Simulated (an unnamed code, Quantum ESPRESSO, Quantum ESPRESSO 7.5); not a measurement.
# honeycomb PAs, 1 layer: response to a perpendicular field

How does honeycomb PAs, 1 layer respond to a gate-like field without added charge?

Main program and level: Quantum ESPRESSO 7.5; plane-wave DFT, RPBE, GBRV ultrasoft pseudopotentials made under PBE (geometry and cross-check by the unnamed code with PAW datasets; geometry under PBE).

### 1. Starting point

The cell holds 2 atoms: 1 As and 1 P. Its edges and angles: a = 3.440 Å, b = 3.440 Å, c = 18.320 Å, α = 90.0°, β = 90.0°, γ = 120.0°. It derives from PAs. Vacuum lies along c.

This sheet is a model structure: its symmetry is held, and its stability is not tested here.

### 2. Geometry from the unnamed code

The geometry comes first, from a plane-wave PAW code, so that the later runs on this slab share one structure.

Contents of input.yaml:

```yaml
crystal:
  lattice:
    - [3.44, 0.0, 0.0]
    - [-1.72, 2.979127389, 0.0]
    - [0.0, 0.0, 18.32]
  atoms:
    - { symbol: As, position: [0.6666666667, 0.3333333333, 0.4639737991] }
    - { symbol: P, position: [0.3333333333, 0.6666666667, 0.5360262009] }
kpoints:
  mp_grid: { grid: [12, 12, 1] }
hamiltonian:
  xc: pbe
scf:
  occupations: { method: fermi_dirac, width: 0.05 }
  convergence: { dr2_threshold: 1.0e-08 }
efield:
  axis: 3
  dipole_correction: true
  ramp_position: 0.97
  ramp_width: 0.04
relax:
  f_tol: 0.01
  cell: { fix: [c, alpha, beta] }
output:
  write_potential: true
  write_density: true
  volumetric_format: npy
```

Run with:

```console
$ dft run input.yaml --threads 4 --pin off --max-ram 8192MiB --backend cpu --events-out ev --progress --plain --runs-dir out
```

Numbers of over 12 decimals in the logs are rounded to 6 here.

The log of the run:

```text
Warning: relax.cell: scf.convergence.dr2_threshold = 1e-8 eV is looser than the 2e-10 eV advised for a relaxation that steers and ends on the stress (1e-10 eV for each atom of the cell: 2). What an SCF threshold leaves in a stress goes as its square root, and in the free energy as the threshold itself, and one threshold admits the most on a small cell: [figures from the program's tests cut] Set scf.convergence.dr2_threshold to 2e-10 eV or tighter. The threshold is an SCF's pass mark: one that does not reach it within its budget of iterations ends unconverged, or closes short of it on a stop that the run arms, and scf.convergence.dr2_threshold's page says what that costs each kind of run
Engine: dft, x86_64-unknown-linux-gnu
Pseudopotentials: kind: paw
Pseudopotential: As, paw, valence charge 15, recommended cutoff 420 eV (normal), As.paw
Pseudopotential: P, paw, valence charge 5, recommended cutoff 420 eV (normal), P.paw
Functional definition: PBE
  parameter kappa = 0.804
  parameter beta = 0.066725
  exchange = pbe_x(kappa = kappa, mu = beta*pi^2/3)
  correlation = pbe_c(beta = beta)
Crystal: 2 atoms, lattice volume = 187.747 Å³
Basis set: ecut = 420 eV, 3625 PW (Γ), exchange–correlation on 48×48×250 points (8 copies of the dense FFT grid, shifted against one another)
Bands: 14, of which v1, the nominal top of the filled ones, is band 10 counted from 1 (9 counted from 0)
Symmetry: 6 space group operations
Space group: P3m1 (ITA 156), of the structure as read, at distance tolerance 5.7e-5 Å
k-points: 19 of 144 (time reversal used)
Non-local potential: As, projectors of the file, l = 0: 2, l = 1: 2, l = 2: 3, l = 3: 1
Non-local potential: P, projectors of the file, l = 0: 2, l = 1: 2, l = 2: 2
PAW form: soft (Blöchl's): semilocal exchange-correlation on the pseudo side does not see the compensation charge
PAW one-centre angular grid: As, 590 points (default); XC on 64 Gauss nodes
PAW one-centre angular grid: P, 110 points (default); XC on 64 Gauss nodes
Initial density: superposition of atomic densities (neutral atoms: chi_scale 0, normalization atom), corrected by the library's trained network
Initial wavefunctions: pseudopotential atomic-orbital guess
Functional: x = pbe(κ = 0.804, μ = 0.219515), c = pbe(β = 0.066725)
SCF iter   1: F=—  HF=-5611.711506 eV  |F-HF|=—  |Δ(HF+E_count)|=         —  Δρ=1.43e-3  dr2=2.55e-2  ethr=1.77e-3  p=-0.008 e·Å  D=-7.78e-3 V/Å  ΔV_dip=0.14 eV  dr2_dipole=6.19e-3  V_vac-E_F(+/−)=4.96/4.82 eV  ⟨swp⟩=7.1  Hψ=1879  notcnv=0
efield: sawtooth ramp at fractional position 0.9700 (set: `efield.ramp_position`, or a place that a band, a saddle search or an elastic batch's reference lends), width 0.0400; the density the first Hamiltonian is built on has a dipole p = -0.008 e·Å; the dipole correction subtracts the counter field D = -7.78e-3 V/Å, which shifts the + side's vacuum level by +0.14 eV against the − side's; the planar-averaged density in the ramp window peaks in size at 8.2e-6 e/Å³
preconditioner: auto → none  [insulator: Δε(μ)=1.827 eV  Ē_g=9.725 eV  σ=0.050 eV  W_gap=1.00  n_scr=10 (ndim 8)  ℏωp=8.6 eV  f_vac=0.708  D(μ)=0.00/eV (n_scr^D=0)  ε∞_Penn≈1.8]
SCF iter   2: F=—  HF=-5611.738939 eV  |F-HF|=—  |Δ(HF+E_count)|=   2.74e-2  Δρ=3.56e-3  dr2=1.95e-1  ethr=1.28e-4  p=-0.065 e·Å  D=-6.24e-2 V/Å  ΔV_dip=1.14 eV  dr2_dipole=4.00e-2  V_vac-E_F(+/−)=5.44/4.29 eV  ⟨swp⟩=4.0  Hψ=687  notcnv=0
SCF iter   3: F=—  HF=-5611.710382 eV  |F-HF|=—  |Δ(HF+E_count)|=   2.86e-2  Δρ=4.49e-4  dr2=7.61e-4  ethr=1.28e-4  p=-0.025 e·Å  D=-2.44e-2 V/Å  ΔV_dip=0.45 eV  dr2_dipole=1.07e-4  V_vac-E_F(+/−)=5.11/4.66 eV  ⟨swp⟩=3.7  Hψ=473  notcnv=0
SCF iter   4: F=—  HF=-5611.710868 eV  |F-HF|=—  |Δ(HF+E_count)|=   4.86e-4  Δρ=1.37e-4  dr2=3.61e-5  ethr=3.81e-6  p=-0.028 e·Å  D=-2.66e-2 V/Å  ΔV_dip=0.49 eV  dr2_dipole=3.91e-6  V_vac-E_F(+/−)=5.12/4.63 eV  ⟨swp⟩=3.0  Hψ=592  notcnv=0
SCF iter   5: F=—  HF=-5611.710921 eV  |F-HF|=—  |Δ(HF+E_count)|=   5.28e-5  Δρ=5.92e-5  dr2=4.14e-6  ethr=1.81e-7  p=-0.028 e·Å  D=-2.74e-2 V/Å  ΔV_dip=0.50 eV  dr2_dipole=1.25e-7  V_vac-E_F(+/−)=5.13/4.63 eV  ⟨swp⟩=2.0  Hψ=500  notcnv=0
SCF iter   6: F=—  HF=-5611.710913 eV  |F-HF|=—  |Δ(HF+E_count)|=   7.77e-6  Δρ=9.12e-6  dr2=4.30e-7  ethr=2.07e-8  p=-0.029 e·Å  D=-2.75e-2 V/Å  ΔV_dip=0.50 eV  dr2_dipole=6.70e-8  V_vac-E_F(+/−)=5.13/4.63 eV  ⟨swp⟩=3.0  Hψ=599  notcnv=0
SCF iter   7: F=-5611.710913 eV  HF=-5611.710913 eV  |F-HF|=2.85e-9  |Δ(HF+E_count)|=   1.44e-7  Δρ=1.50e-6  dr2=7.05e-9  ethr=5.00e-11  p=-0.029 e·Å  D=-2.75e-2 V/Å  ΔV_dip=0.50 eV  dr2_dipole=1.02e-9  V_vac-E_F(+/−)=5.13/4.63 eV  ⟨swp⟩=9.3  Hψ=1921  notcnv=0
SCF 1 converged in 7 iterations: F = -5611.710913 eV  dr2 = 7.05e-9
  greatest PAW one-centre occupation: 0.999 electrons in one spin orbital (limit 2), on the As atom at site 0 (counted from 0), in its partial waves of l = 2
relax step   1: F+E_penalty+E_count = -5611.71091297 eV  Δ(F+E_penalty+E_count) = +0.000e0 eV  max|allowed force component| = 3.041e-2 eV/Å  Δτ_max = 0.0000 Å  P = +0.127 GPa  Ω = 187.747 Å³  fix = [c, alpha, beta]  reactions: c +0.034 GPa  (7 SCF iters, accepted)
Crystal: 2 atoms, lattice volume = 189.089 Å³
Basis set: ecut = 420 eV, 3661 PW (Γ), exchange–correlation on 48×48×250 points (8 copies of the dense FFT grid, shifted against one another)
Initial density: handed on by an earlier stage of this run
Initial wavefunctions: those handed on with the density
iter 1 solved again at ethr=9.21e-7 eV; its pass at ethr=3.10e-3 eV (dr2=1.84e-4 eV) is discarded
SCF iter   1: F=—  HF=-5611.711612 eV  |F-HF|=—  |Δ(HF+E_count)|=         —  Δρ=1.97e-4  dr2=1.69e-4  ethr=9.21e-7  p=-0.029 e·Å  D=-2.75e-2 V/Å  ΔV_dip=0.50 eV  dr2_dipole=1.41e-7  V_vac-E_F(+/−)=5.14/4.63 eV  ⟨swp⟩=3.1  Hψ=1921  notcnv=0
efield: sawtooth ramp at fractional position 0.9700 (set: `efield.ramp_position`, or a place that a band, a saddle search or an elastic batch's reference lends), width 0.0400; the density the first Hamiltonian is built on has a dipole p = -0.029 e·Å; the dipole correction subtracts the counter field D = -2.75e-2 V/Å, which shifts the + side's vacuum level by +0.50 eV against the − side's; the planar-averaged density in the ramp window peaks in size at 9.3e-8 e/Å³
preconditioner: auto → none  [insulator: Δε(μ)=1.855 eV  Ē_g=9.679 eV  σ=0.050 eV  W_gap=1.00  n_scr=10 (ndim 8)  ℏωp=8.5 eV  f_vac=0.707  D(μ)=0.00/eV (n_scr^D=0)  ε∞_Penn≈1.8]
[...]
preconditioner: auto → none  [insulator: Δε(μ)=1.821 eV  Ē_g=9.644 eV  σ=0.050 eV  W_gap=1.00  n_scr=10 (ndim 8)  ℏωp=8.5 eV  f_vac=0.706  D(μ)=0.00/eV (n_scr^D=0)  ε∞_Penn≈1.8]
SCF iter   2: F=—  HF=-5611.711311 eV  |F-HF|=—  |Δ(HF+E_count)|=   5.58e-5  Δρ=1.12e-4  dr2=1.51e-5  ethr=8.68e-7  p=-0.029 e·Å  D=-2.77e-2 V/Å  ΔV_dip=0.51 eV  dr2_dipole=4.10e-8  V_vac-E_F(+/−)=5.14/4.63 eV  ⟨swp⟩=2.0  Hψ=335  notcnv=0
SCF iter   3: F=—  HF=-5611.711314 eV  |F-HF|=—  |Δ(HF+E_count)|=   2.24e-6  Δρ=3.69e-5  dr2=4.83e-6  ethr=7.54e-8  p=-0.029 e·Å  D=-2.75e-2 V/Å  ΔV_dip=0.50 eV  dr2_dipole=7.44e-7  V_vac-E_F(+/−)=5.13/4.63 eV  ⟨swp⟩=2.0  Hψ=360  notcnv=0
SCF iter   4: F=—  HF=-5611.711291 eV  |F-HF|=—  |Δ(HF+E_count)|=   2.23e-5  Δρ=4.60e-5  dr2=3.09e-5  ethr=2.41e-8  p=-0.029 e·Å  D=-2.81e-2 V/Å  ΔV_dip=0.51 eV  dr2_dipole=6.40e-6  V_vac-E_F(+/−)=5.14/4.62 eV  ⟨swp⟩=2.4  Hψ=354  notcnv=0  recentre
SCF iter   5: F=—  HF=-5611.711287 eV  |F-HF|=—  |Δ(HF+E_count)|=   4.51e-6  Δρ=9.61e-6  dr2=9.42e-8  ethr=2.41e-8  p=-0.029 e·Å  D=-2.76e-2 V/Å  ΔV_dip=0.51 eV  dr2_dipole=2.55e-9  V_vac-E_F(+/−)=5.13/4.63 eV  ⟨swp⟩=2.0  Hψ=314  notcnv=0
SCF iter   6: F=-5611.711287 eV  HF=-5611.711287 eV  |F-HF|=2.82e-10  |Δ(HF+E_count)|=   2.57e-8  Δρ=1.48e-6  dr2=2.55e-9  ethr=5.00e-11  p=-0.029 e·Å  D=-2.76e-2 V/Å  ΔV_dip=0.51 eV  dr2_dipole=3.64e-12  V_vac-E_F(+/−)=5.13/4.63 eV  ⟨swp⟩=8.6  Hψ=1822  notcnv=0
SCF 3 converged in 6 iterations: F = -5611.711287 eV  dr2 = 2.55e-9
relax step   3: F+E_penalty+E_count = -5611.71128681 eV  Δ(F+E_penalty+E_count) = +2.458e-4 eV  max|allowed force component| = 9.977e-2 eV/Å  Δτ_max = 0.0052 Å  P = -0.077 GPa  Ω = 189.506 Å³  energy of the carried Pulay correction = -5.100e-5 eV  fix = [c, alpha, beta]  (6 SCF iters, rejected (line search))
[...]
relax step   4: F+E_penalty+E_count = -5611.71166607 eV  Δ(F+E_penalty+E_count) = -1.335e-4 eV  max|allowed force component| = 2.997e-4 eV/Å  Δτ_max = 0.0019 Å  P = -0.000 GPa  Ω = 189.273 Å³  energy of the carried Pulay correction = -4.428e-5 eV  fix = [c, alpha, beta]  reactions: c -0.001 GPa  (6 SCF iters, accepted)
Initial wavefunctions: pseudopotential atomic-orbital guess (no wavefunctions were taken with the density)
iter 1 solved again at ethr=1.62e-6 eV; its pass at ethr=3.10e-3 eV (dr2=3.25e-4 eV) is discarded
SCF iter   1: F=—  HF=-5611.711714 eV  |F-HF|=—  |Δ(HF+E_count)|=         —  Δρ=5.10e-6  dr2=4.63e-9  ethr=1.62e-6  p=-0.029 e·Å  D=-2.76e-2 V/Å  ΔV_dip=0.50 eV  dr2_dipole=1.14e-11  V_vac-E_F(+/−)=5.15/4.65 eV  ⟨swp⟩=3.3  Hψ=2592  notcnv=0
efield: sawtooth ramp at fractional position 0.9700 (set: `efield.ramp_position`, or a place that a band, a saddle search or an elastic batch's reference lends), width 0.0400; the density the first Hamiltonian is built on has a dipole p = -0.029 e·Å; the dipole correction subtracts the counter field D = -2.76e-2 V/Å, which shifts the + side's vacuum level by +0.50 eV against the − side's; the planar-averaged density in the ramp window peaks in size at 8.0e-8 e/Å³
eigensolver tolerance schedule: the retry pair's looser diagonalisation over-reported the residual by 70114.91 of it (diagonalisation noise at an unbounded share of the residual, at the tolerance the schedule requests for it); recorded, not acted on — ethr = c·dr2/N_el stays at c = 1.0e-1
preconditioner: auto → none  [insulator: Δε(μ)=1.845 eV  Ē_g=9.667 eV  σ=0.050 eV  W_gap=1.00  n_scr=10 (ndim 8)  ℏωp=8.5 eV  f_vac=0.706  D(μ)=0.00/eV (n_scr^D=0)  ε∞_Penn≈1.8]
SCF iter   2: F=—  HF=-5611.711704 eV  |F-HF|=—  |Δ(HF+E_count)|=   9.64e-6  Δρ=2.93e-6  dr2=4.10e-9  ethr=2.31e-11  p=-0.029 e·Å  D=-2.76e-2 V/Å  ΔV_dip=0.50 eV  dr2_dipole=4.68e-12  V_vac-E_F(+/−)=5.15/4.65 eV  ⟨swp⟩=10.2  Hψ=2476  notcnv=0
SCF iter   3: F=-5611.711711 eV  HF=-5611.711708 eV  |F-HF|=2.96e-6  |Δ(HF+E_count)|=   3.89e-6  Δρ=1.63e-6  dr2=2.27e-9  ethr=2.05e-11  p=-0.029 e·Å  D=-2.76e-2 V/Å  ΔV_dip=0.50 eV  dr2_dipole=3.04e-10  V_vac-E_F(+/−)=5.15/4.65 eV  ⟨swp⟩=7.9  Hψ=1736  notcnv=0
SCF 5 converged in 3 iterations: F = -5611.711711 eV  dr2 = 2.27e-9
relax step   5: F+E_penalty+E_count = -5611.71171093 eV  Δ(F+E_penalty+E_count) = -4.486e-5 eV  max|allowed force component| = 3.315e-4 eV/Å  Δτ_max = 0.0000 Å  P = -0.000 GPa  Ω = 189.273 Å³  fix = [c, alpha, beta]  reactions: c -0.000 GPa  stress off target by 6.01e-6 GPa on what of the cell is left free  SCF on the basis re-selected at this cell (its energy is not comparable with the rows above)  (3 SCF iters)
basis re-selected at this cell: Δ(F+E_penalty+E_count) = -4.486e-5 eV, ΔP = +0.000 GPa vs the last step (what re-selecting the basis moved, of the pressure what is left beyond the Pulay correction that the steps carried, after the strain that the cell walked since its last selection, with what the two solves' SCF thresholds leave and, on support functions, any second-order correction that the steps lacked; it is no m [...]
WARN: The input density's exchange-correlation potential varies sharply where the density is thin. Do not read a vacuum level from v_tot or v_xc, or from such a field of the output density. On a cell that repeats whose density bears no net charge and no dipole along the vacuum's axis use v_es (v_loc + v_h of the components); under efield.dipole_correction with no amplitude use v_es + v_field, which holds any external [...]
SCF converged after 3 iterations
Free energy (F): -5611.711711 eV
Harris-Foulkes:  -5611.711708 eV  (|F-HF|=2.96e-6)
Internal energy: -5611.711711 eV  (E = F + TS)
E sigma→0 (E₀):  -5611.711711 eV
Fermi energy:    -1.918560 eV
Dipole field:    D = -0.027582 V/Å  (p = -0.028850 e·Å, saw-weighted, corrected)
Work function:   Φ+ = 5.1510 eV   Φ− = 4.6457 eV
Levels:          The Fermi level and band energies are counted from a zero that moves with the ramp; work functions are not
--- Per-component energies (eV) ---
  E_band       = -457.268248
  E_kinetic    = 170.648687
  E_local      = -9718.877468  (includes V_loc(G=0)·N_el)
  E_nonlocal   = -636.441138
  E_hartree    = 4820.312125
  E_xc         = -139.429158
  E_vxc        = -138.191010  (∫ρ·V_xc dr)
  E_paw        = -2404.173831  (= ΣΔE_a)
  E_vpaw       = 225.047571  (= ΣTr[D̂ρ^β])
  E_aug_tail   = 0.000012  (compensation charges beyond the density's cutoff)
  E_efield     = 0.000398  (sawtooth field / dipole correction)
  E_vefield    = -0.080010  (∫n·V_field dr)
  E_ewald      = 2296.248663
  E_smearing   = -0.000000  (= −TS)
  E_closure    = -0.000000  (closes the sum)
  Σ components = -5611.711711   (vs F -5611.711711, Δ=0.00e0)
--- Forces (eV/Å), atoms counted from 1 ---
  atom   1  As    -0.00000000     0.00000000     0.00033284
  atom   2  P      0.00000000    -0.00000000    -0.00033007
  max |Σ_I F_I| component: 2.76e-6 eV/Å
--- Stress (GPa, compression-positive) ---
       -0.000006       0.000000       0.000000
       -0.000000      -0.000006      -0.000000
        0.000000      -0.000000      -0.000311
  P = ⅓ Tr σ = -0.0001 GPa (-0.001 kbar)
--- Band table (eV; the first three rows and the last of 19) ---
  k-point 0: bands = [... 6 lower, -9.4535, -3.2203, -2.8251, -2.8251, -0.0873, 0.9443, 0.9443, 2.2483]
  k-point 1: bands = [... 6 lower, -9.4145, -3.7037, -3.1673, -3.0460, 0.3235, 1.0419, 1.1926, 2.3905]
  k-point 2: bands = [... 6 lower, -9.3515, -5.1339, -3.5326, -3.0438, -0.2015, 1.6865, 1.9396, 2.7832]
  k-point 18: bands = [... 6 lower, -12.2005, -7.5205, -4.6656, -4.5974, -0.6418, 2.1965, 2.3191, 5.5212]
--- Relaxed structure (4 steps of the walk, 3 accepted, 1 SCFs on fresh bases) ---
  F+E_penalty+E_count = -5611.71171093 eV   max|allowed force component| = 3.315e-4 eV/Å   (the final SCF, on the basis selected at the relaxed cell)
  cell:  # Å, volume = 189.2734 Å³
    - [3.453956, 0, 0]
    - [-1.726978, 2.991213, 0]
    - [0, 0, 18.32]
  atoms:
    - { symbol: As, position: [0.666667, 0.333333, 0.464008] }
    - { symbol: P, position: [0.333333, 0.666667, 0.535992] }
```

Run time: 5.1 s. Hardware: 4 threads of Intel Xeon Platinum 8375C at 2.90GHz (Ice Lake), shared host; peak memory 0.51 GiB; 18 s of CPU time.

Relaxation path:

```csv
step,energy less that of the first step (eV),largest force component (eV/Å),pressure (GPa),volume (Å³)
1,0.0000,0.0304,0.13,187.75
2,-0.0006,0.0602,0.05,189.09
3,-0.0004,0.0998,-0.08,189.51
4,-0.0008,0.0003,0.00,189.27
5*,-0.0008,0.0003,0.00,189.27
```

Relaxation steps marked * repeat the geometry before them on a plane-wave basis chosen anew for their cell, so energy and pressure can jump there. Relaxation step 3 was tried and not accepted.

```csv
cell as run,before,after,change
a (Å),3.440,3.454,+0.4 %
b (Å),3.440,3.454,+0.4 %
```

The relaxed structure:

```xyz
2
Lattice="3.4540 0.0000 0.0000 -1.7270 2.9912 0.0000 0.0000 0.0000 18.3200" Properties=species:S:1:pos:R:3
As    1.7270    0.9971    8.5006
P     0.0000    1.9941    9.8194
```

This step gave:

```
free energy                                                      : -5611.7117 eV
Fermi energy                                                     : -1.919 eV
gap by band count                                                : 1.845 eV
symmetry operations                                              : 6
dipole along the normal                                          : -0.02885 e·Å
vacuum level at the upper face over a Fermi level inside the gap : 5.151 eV
vacuum level at the lower face over a Fermi level inside the gap : 4.646 eV
```

(Part 1 of 6 ends here.)

[Logs are printed without paths, hosts, clocks, repeated set-up lines and the standing remarks that a program may print on its own settings, such as how far it seeks lower states.]

[Hosts, paths, dates, database ids (printed as entryN), source tags and the programs' standing remarks are cut or masked in the printed files.]

[Maps of the electrostatic potential energy from the unnamed code leave out the sawtooth potential of an applied field or a dipole correction, so their vacuum need not be flat; planar profiles and work functions include it.]
